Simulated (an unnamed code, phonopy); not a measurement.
**ScB (hypothetical, Pm-3m): phonons against volume**

The structure is cubic, space group Pm-3m (No. 221). The conventional cell has a = 2.933 Å, b = 2.933 Å, c = 2.933 Å, α = 90.00°, β = 90.00°, γ = 90.00°. Nearest to Sc lie 8 B at 2.54 Å. Nearest to B lie 8 Sc at 2.54 Å. Farther neighbours are not listed.

```xyz
2
Lattice="2.9331 0.0000 0.0000 0.0000 2.9331 0.0000 0.0000 0.0000 2.9331" Properties=species:S:1:pos:R:3 pbc="T T T"
Sc    1.4665    1.4665    1.4665
B     0.0000    0.0000    0.0000
```

```
method                                 : DFT PBEsol, scalar-relativistic, plane waves, PAW (and 1 further level or step)
program                                : the unnamed code and phonopy 4.10.0
settings of one run                    : cutoff 420 eV, 16×16×16 k-mesh, Methfessel-Paxton occupations, smearing width 0.15 eV, 4×4×4 q-mesh
cost                                   : 18 runs, 17 min in all on 4 threads of Intel Xeon 6975P-C (Granite Rapids), shared host (the runs of this entry)
notes                                  : The structure was built from a prototype and need not be the compound’s stable phase. The fit leaves out the electrons’ free energy, which adds to C_P and to the expansion of a metal at high temperature.
volume expansion coefficient at 300 K  : 31.44 1e-6/K
isothermal bulk modulus at 300 K       : 122.5 GPa
C_P at 300 K                           : 21.01 J/mol-atom/K
Grüneisen parameter at 300 K           : 1.432
mean mode Grüneisen parameter at 300 K : 1.39
```

Near room temperature ScB (hypothetical) expands by 31.4 × 10⁻⁶/K in volume by PBEsol, with C_P = 21.0 J/(mol K) per mole of atoms and B_T = 123 GPa. The table stops at 925 K because beyond it the fitted volume comes within 1 % of the largest computed cell, where the fit loses its support.

[Logs are printed without paths, hosts, clocks, repeated set-up lines and the standing remarks that a program may print on its own settings, such as how far it seeks lower states.]

[Hosts, paths, dates, database ids (printed as entryN), source tags and the programs' standing remarks are cut or masked in the printed files.]

[A step with changed settings may run another functional than the one named; its input shows which.]
